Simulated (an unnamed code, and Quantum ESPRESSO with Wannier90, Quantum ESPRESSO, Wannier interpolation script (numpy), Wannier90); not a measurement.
# free-standing triangular Re monolayer, spacing 3.288 A: Hall conductivities by two programs

The same cell of free-standing triangular Re monolayer, spacing 3.288 A goes through two programs. Which numbers are robust?

Method: PBE, plane waves, spinors with spin–orbit coupling; Wannier interpolation, in the unnamed code, and Quantum ESPRESSO with Wannier90.

## Step 1: Starting point

The cell holds 1 atom: 1 Re. Its edges and angles: a = 3.288 Å, b = 3.288 Å, c = 14.000 Å, α = 90.0°, β = 90.0°, γ = 120.0°. model lattice. Vacuum lies along c.

As a file:

```cif
data_structure
_symmetry_space_group_name_H-M 'P 1'
_symmetry_Int_Tables_number 1
_cell_length_a 3.2880
_cell_length_b 3.2880
_cell_length_c 14.0000
_cell_angle_alpha 90.000
_cell_angle_beta 90.000
_cell_angle_gamma 120.000
_cell_volume 131.08
loop_
_atom_site_label
_atom_site_type_symbol
_atom_site_fract_x
_atom_site_fract_y
_atom_site_fract_z
_atom_site_occupancy
Re1 Re 0.00000 0.00000 0.50000 1
```

 

## Step 2: The state with spin–orbit coupling, the unnamed code

Anomalous and spin Hall currents need spin–orbit coupling here, so the states are spinors from the start. The run fixes the density and the energy scale for the windows of the Wannier step. With the coupling on, the direction of the moments lowers the symmetry and decides which components may be finite. A path through the zone is solved too, as a test for the model.

Starting order: parallel moments, majority spin along (0.00, 0.00, 1.00).

The input, input.yaml:

```yaml
crystal:
  lattice:
    - [3.288, 0.0, 0.0]
    - [-1.644, 2.847492, 0.0]
    - [0.0, 0.0, 14.0]
  atoms:
    - { symbol: Re, position: [0.0, 0.0, 0.5], spin: 1.0, spin_axis: [0.0, 0.0, 1.0] }
kpoints:
  mp_grid: { grid: [7, 7, 1] }
  band_path:
    path:
      - [0.0, 0.0, 0.0]
      - [0.4999999689, 4.15e-08, 0.0]
      - [0.3333333126, 0.3333333955, 0.0]
      - [0.0, 0.0, 0.0]
    npoints: 15
scf:
  occupations: { method: fermi_dirac, width: 0.05 }
  n_extra_bands: 13
  max_iter: 120
hamiltonian:
  xc: pbe
  pseudopotentials: { kind: nc_fr }
magnetization:
  noncollinear: true
  spin_orbit: true
basis:
  ecutwfc: 780.0
output:
  write_bands: true
  eigenvalues: true
checkpoint:
  write: ck
```

Started as:

```bash
> dft run input.yaml --threads 2 --pin off --max-ram 6144MiB --backend cpu --events-out ev --progress --plain --runs-dir out
```

Numbers of over 12 decimals in the logs are rounded to 6 here.

The log of the run:

```text
Warning: basis.ecutwfc = 780 eV is below the records' recommended 979.609905 eV, and the density's cutoff is lower with it unless basis.ecutrho_ratio is high enough to keep the records' density cutoff: compare with a run at a higher cutoff
scf.n_extra_bands = 13 over 15 filled bands (N_el = 15.0): the run solves 28 bands
Engine: dft, aarch64-unknown-linux-gnu
Pseudopotentials: kind: nc_fr
[...]
k-point 0: bands = [... 11 lower, -2.5871, -1.8339, -1.8043, -1.7652, -0.9299, -0.9114, -0.7031, -0.4878, ... 9 higher]
  k-point 1: bands = [... 11 lower, -2.6221, -2.2238, -1.8527, -1.6839, -1.2786, -0.7672, -0.6097, -0.4764, ... 9 higher]
  k-point 2: bands = [... 11 lower, -2.8426, -2.4767, -1.9266, -1.5012, -1.2458, -0.8771, -0.2692, 0.1033, ... 9 higher]
  k-point 7: bands = [... 11 lower, -2.5013, -2.3717, -2.0791, -1.7695, -1.2850, -0.5630, 0.1983, 1.6352, ... 9 higher]
[key lines of the parts left out:]
SCF converged after 20 iterations
Magnetization: |M| = 2.4964 μB,  M = (-0.0000, +0.0000, +2.4964) μB
Free energy (F): -2360.830412 eV
Fermi energy:    -1.364777 eV
```

It took 38 s on 2 threads of Arm Neoverse V2, shared host; peak memory 0.71 GiB.

Read from the output:

```
Fermi energy  : -1.365 eV
magnetization : 2.496 μB
```

The run ends ferromagnetic, in the typed pattern.

The cutoff lies under the one recommended for these potentials, to save time; total energies need not be converged at it.

## Step 3: Wannier functions

The dense sums are done on a tight-binding model made from this coarse mesh. The frozen window covers the Fermi energy, where the model has to be best; the outer window reaches high to give the trial orbitals states to project on.

Trial orbitals: Re 6s, Re 6p and Re 5d (18 spinor functions). The windows are counted from the Fermi energy of the run before: outer to 38.0 eV above it, frozen to 3.0 eV.

input.yaml, the sections that differ from step 2:

```yaml
kpoints:
  mp_grid: { grid: [7, 7, 1] }
checkpoint:
  read: ck
  post_process_only: true
output:
  wannier:
    kmesh: [5, 5, 1]
    projections:
      - { species: Re, l: s, shell: 6 }
      - { species: Re, l: p, shell: 6 }
      - { species: Re, l: d, shell: 5 }
    seedname: w
    disentanglement:
      window: [-6.49, 36.64]
      frozen_window: [-6.49, 1.64]
      conv_tol: 1.0e-07
      mix: 1.0
    minimise: true
    conv_tol: 1.0e-05
    max_iter: 1500
    write_tb: true
    ahc: { kmesh: [15, 15, 1], sigma_tolerance_s_per_cm: 50.0 }
# crystal, scf, hamiltonian, magnetization, basis: as in step 2
```

The log of the run:

```text
[...]
Re: the file doesn't list 6p, so it is added from the neutral free atom
[...]
Crystal: 1 atoms, lattice volume = 131.076 Å³
Basis set: ecut = 780 eV, 6537 PW (Γ)
Bands: 28, of which v1, the nominal top of the filled ones, is band 15 counted from 1 (14 counted from 0)
Symmetry: 12 space group operations + 12 with time reversal
[...]
k-points: 8 of 49 (time reversal used)
[...]
WARN: <dir> 12 periodic images of 12 elements of H(R) lie 4.88e-4 to 1.95e-3 Å beyond their element's nearest image, near the 9.77e-4 Å window within which an element is shared among its images; whether they share it moves the interpolated H(k) by 1.9e-2 eV (Frobenius norm, root mean square over the Brillouin zone); at the model's own mesh points H(k) does not change
[key lines of the parts left out:]
Magnetization: |M| = 2.4964 μB,  M = (+0.0000, +0.0000, +2.4964) μB
Free energy (F): -2360.830412 eV
Fermi energy:    -1.364777 eV
```

The job ended after 3.5 min (2 threads; peak memory 1.8 GiB).

Read from the output:

- gauge-invariant spread: 18.50 Å²
- total spread: 23.60 Å²
- line searches of the spread: 74
- subspace iterations: 60
- mean miss of frozen states between mesh points: 0.03073 eV

The run warns that some states missed the solver's threshold; the test on the path below shows whether that reached the model.

## Step 4: Berry-phase sums

The Berry curvature peaks sharply where spin–orbit coupling splits states near the Fermi energy, so the sum is repeated on finer meshes, and a temperature smooths the occupation step.

A script picks the subspace from the projections, lowers the spread by a short descent, and takes spin and orbital operators from the orthonormalised projections. Pairs of states closer than 0.02 eV are damped in the spin and orbital sums (the key broadening serves the optics alone). Meshes are rounded to multiples of the Wannier mesh, and the results are averaged over the point group, which imposes its zeros and equalities. The tops of the windows are set anew from the energies on the Wannier mesh. The key l_leaves_out drops the listed p shells from the orbital operator. The cell holds 14.0 Å along the normal, vacuum included. Logs give S/cm of that cell; tables and results give the sheet's conductance, and components with a current or field along the normal have no meaning. The axis is that of the majority spin, which the programs print as a positive magnetization.

The input, berry.in:

```
seed = w
model = projections
fermi_energy = -1.36478
temperature = 200
threads = 2
electrons = 7
moments = -0.000 0.000 1.591
meshes = 55 55 1  125 125 1  185 185 1
reduce_mesh = true
outer_window = -6.49 36.30
frozen_window = -6.49 1.64
subspace_iterations = 15
spread_steps = 150
start = atomic
l_leaves_out = 2  # p shells of the metals
broadening = 0.1
plane = -0.5 -0.5 -0.0  1 0 0  0 1 0
plane_points = 61
node_window = 0.2
node_mesh = 14
tight_binding_limit = true
bands_file = bands.tsv
path = 0 0 0  0.49999997 4.15e-08 0  0.33333331 0.3333334 0  0 0 0
check_window = 1.5
```

Started as:

```bash
> python berry.py berry.in
```

The log of the run:

```text
Wannier interpolation of Berry-phase quantities

 bands 157, functions 18, k-points 25 (5 5 1), neighbours 8
 states in the outer window: 133 to 148; frozen: 10 to 14
 subspace: Omega_I = 18.0781 A^2 after 15 iterations; least singular value of the projections 1.46e-01; spread descent 150 steps; share on the trial orbitals 0.9507
 total spread 23.4006 A^2
   n      centre (A)                     spread (A^2)
   1   -0.2528    0.1354    7.8230     1.5572
   2   -0.3020    0.0039    7.8358     1.4100
   3   -0.3565    0.1057    6.1742     1.5366
   4   -0.3953   -0.0351    6.1680     1.3842
   5    0.5806   -0.0055    7.4722     1.3236
   6    0.6146   -0.0299    7.5032     1.2843
[...]
sums are averaged over 24 operations of the point group (12 with time reversal)
 Fermi level of the model for 7 electrons at 200 K: -1.3778 eV (-13 meV from the typed one)

 bands on the path within 1.5 eV of the Fermi level: miss against the run's own, r.m.s. 28.7 meV, largest 262 meV (657 levels)
 model ready after 5 s

 anomalous Hall conductivity at the Fermi level (S/cm)
   mesh            T = 0: yz          zx          xy    |  T: yz          zx          xy       seconds   points summed
   55   55    1          0.0         0.0      -469.7  |         0.0         0.0      -487.7       0.8      3025
  125  125    1          0.0         0.0      -456.9  |         0.0         0.0      -514.1       0.5      1625
  185  185    1          0.0         0.0      -468.1  |         0.0         0.0      -497.9       0.9      3325
 mesh 55 55 1: spin Hall z:xy x:yz y:zx     132.5      29.1      94.7; orbital     629.3    -465.5      33.9; Nernst   0.000   0.000  -1.131
 mesh 125 125 1: spin Hall z:xy x:yz y:zx     130.6      28.7      93.9; orbital     632.1    -467.8      34.0; Nernst   0.000   0.000  -0.213
 mesh 185 185 1: spin Hall z:xy x:yz y:zx     129.8      28.8      94.0; orbital     632.1    -467.0      33.8; Nernst   0.000   0.000  -0.725
 without the off-diagonal position elements, mesh 125 125 1, at T:         0.0         0.0      -505.2
 largest part removed by the averaging on the shifted mesh 55 55 1 (noise of model and mesh): ahc 0, shc 87, ohc 122

 at the Fermi level, T = 200 K: states below 7.000, density of states 4.026 /eV a cell
 anomalous Nernst conductivity yz zx xy (A/(m K)):     0.000     0.000    -0.725
 plasma energies xx yy zz (eV):    3.245    3.245    0.000
 spin moment of the model (muB):    0.000    0.000    2.635
 orbital moment about the atoms (muB):   0.0000   0.0000   0.1716
 spin Hall conductivity ((hbar/e) S/cm); rows current, columns field
   x         0.0        0.0        0.0
             0.0        0.0       28.8
             0.0      -94.0        0.0
   y         0.0        0.0      -28.8
             0.0        0.0        0.0
            94.0        0.0        0.0
   z         0.0      129.8        0.0
          -129.8        0.0        0.0
             0.0        0.0        0.0
 orbital (atom-centred) Hall conductivity ((hbar/e) S/cm); rows current, columns field
   x         0.0        0.0        0.0
             0.0        0.0     -467.0
             0.0      -33.8        0.0
   y         0.0        0.0      467.0
             0.0        0.0        0.0
            33.8        0.0        0.0
   z         0.0      632.1        0.0
          -632.1        0.0        0.0
             0.0        0.0        0.0
[...]
curvature map on 61 x 61 points: largest |Omega| x y z (A^2)       23.6        6.3       92.1

 touching points of neighbouring bands within 0.2 eV: 1 found (0 s; the search isn't exhaustive)
    k (fractional)              lower band  E-EF (eV)  Chern number
   0.0172  -0.2167   0.0000        7      -0.028 line or unresolved

 done after 8 s
```

Elapsed: 8.9 s, on 2 threads; peak memory 0.41 GiB.

The model follows the run's bands within 1.5 eV of the Fermi energy to 29 meV r.m.s. and 262 meV at worst, inside the 50 and 400 meV that were set as limits.

On the meshes from coarse to fine the Hall conductance at 200 K reads -1.762, -1.858 and -1.799 e²/h. The last step changes it by about 3 %.

On the meshes from coarse to fine the spin Hall component z:xy at 200 K reads 0.479, 0.472 and 0.469 (hbar/e) e²/h. The last step changes it by under 1 %, so at the Fermi energy the sum has settled for this model.

T = 200 K, mesh [185, 185, 1]. The anomalous Hall conductivity, xy by shift of the Fermi energy, zero at the neutral filling:

```
shift of the Fermi energy (eV)  anomalous Hall conductivity, xy (e²/h)
                         -1.50                                    1.78
                         -1.40                                    2.06
                         -1.35                                   0.773
                         -1.25                                  -0.102
                         -1.20                                  -0.348
                         -1.10                                   -1.03
                         -1.00                                   -1.16
                         -0.95                                  -0.674
                         -0.85                                   0.386
                         -0.75                                    2.25
                         -0.70                                    2.85
                         -0.60                                    2.48
                         -0.55                                    2.10
                         -0.45                                    1.93
                         -0.35                                   0.013
                         -0.30                                   -1.08
                         -0.20                                   -2.31
                         -0.10                                   -2.70
                         -0.05                                   -2.21
                          0.00                                   -1.80
                          0.05                                   -1.71
                          0.10                                   -1.59
                          0.20                                   -2.88
                          0.30                                   -4.18
                          0.35                                   -4.16
                          0.45                                   -2.72
                          0.55                                   -1.82
                          0.60                                   -1.57
                          0.70                                   -1.64
                          0.75                                   -1.78
                          0.85                                   -1.86
                          0.95                                   -1.43
                          1.00                                   -1.34
                          1.10                                   -1.38
                          1.20                                   -1.76
                          1.25                                   -2.21
                          1.35                                   -4.19
                          1.40                                   -4.50
                          1.50                                   -4.26
```

T = 200 K, mesh [185, 185, 1]. Table of spin Hall conductivity, z:xy by shift of the Fermi energy, zero at the neutral filling:

```
shift of the Fermi energy (eV)  spin Hall conductivity, z:xy ((hbar/e) e²/h)
                         -1.50                                         -1.30
                         -1.40                                         -1.48
                         -1.30                                         -0.82
                         -1.20                                        -0.873
                         -1.10                                          -1.1
                         -1.00                                         -1.19
                         -0.90                                        -0.967
                         -0.80                                        -0.213
                         -0.65                                         0.838
                         -0.55                                         0.566
                         -0.45                                         0.428
                         -0.35                                         0.898
                         -0.25                                          1.40
                         -0.15                                          1.38
                         -0.05                                         0.893
                          0.00                                         0.469
                          0.05                                         0.226
                          0.15                                         0.023
                          0.25                                        -0.044
                          0.35                                        -0.262
                          0.45                                        -0.517
                          0.55                                        -0.425
                          0.65                                        -0.284
                          0.80                                          -0.3
                          0.90                                        -0.204
                          1.00                                        -0.013
                          1.10                                         0.152
                          1.20                                         0.357
                          1.30                                         0.763
                          1.40                                         0.944
                          1.50                                         -0.09
```

## Step 5: SCF on spinors, Quantum ESPRESSO

The second program starts from the same cell and the same pattern of moments (typed as fractions of the valence charge, somewhat larger).

Starting order: parallel moments, majority spin along (0.00, 0.00, 1.00).

The input, scf.in:

```
&control
  calculation = 'scf', prefix = 'w', outdir = './tmp', pseudo_dir = './pseudo'
/
&system
  ibrav = 0, nat = 1, ntyp = 1
  ecutwfc = 61
  occupations = 'smearing', smearing = 'fd', degauss = 0.003675
  nbnd = 29
  noncolin = .true., lspinorb = .true.
  starting_magnetization(1) = 0.100, angle1(1) = 0.0000, angle2(1) = 0.0000
/
&electrons
  conv_thr = 1e-09, mixing_beta = 0.4, mixing_mode = 'plain', electron_maxstep = 100
/
CELL_PARAMETERS angstrom
 3.28800000 0.00000000 0.00000000
 -1.64400000 2.84749200 0.00000000
 0.00000000 0.00000000 14.00000000
ATOMIC_SPECIES
 Re 1.0 Re.upf
ATOMIC_POSITIONS crystal
 Re 0.00000000 0.00000000 0.50000000
K_POINTS automatic
 7 7 1 0 0 0
```

Started as:

```bash
> OMP_NUM_THREADS=1 mpirun -n 2 pw.x -nk 2 -in scf.in > scf.out
```

The log of the run:

```text
[excerpt: banner, timings and solver notes left out]
Program PWSCF v.7.5 starts
     bravais-lattice index     =            0
     lattice parameter (alat)  =       6.2134  a.u.
     unit-cell volume          =     884.5430 (a.u.)^3
     number of atoms/cell      =            1
     number of atomic types    =            1
     number of electrons       =        15.00
     number of Kohn-Sham states=           29
[...]
Called by *egterg:
     Called by h_psi:
     General routines
     Parallel routines
=------------------------------------------------------------------------------=
   JOB DONE.
=------------------------------------------------------------------------------=
=------------------------------------------------------------------------------=
   JOB DONE.
=------------------------------------------------------------------------------=
[key lines of the parts left out:]
total magnetization       =     0.00    -0.00     2.51 Bohr mag/cell
!    total energy              =    -173.51783837 Ry
the Fermi energy is    -1.3499 ev
convergence has been achieved in  18 iterations
```

Numbers from this step:

```yaml
fermi_energy: -1.350 eV
magnetization: 0, 0, 2.51 μB
absolute_magnetization: 2.52 μB
```

The run ends ferromagnetic, in the typed pattern.

(Part 1 of 2 ends here.)

[Logs and program files are shortened in this print: banners, set-up blocks, solver, clock and traceback lines can be left out without a mark of their own.]

[Logs are printed without paths, hosts, clocks, repeated set-up lines and the standing remarks that a program may print on its own settings, such as how far it seeks lower states.]

[Hosts, paths, dates, database ids (printed as entryN), source tags and the programs' standing remarks are cut or masked in the printed files.]

[Where a cell is said to come from a database of computed structures, the database is the Materials Project.]

[Lattice constants of own cells that a recipe calls measured were typed without a cited source.]
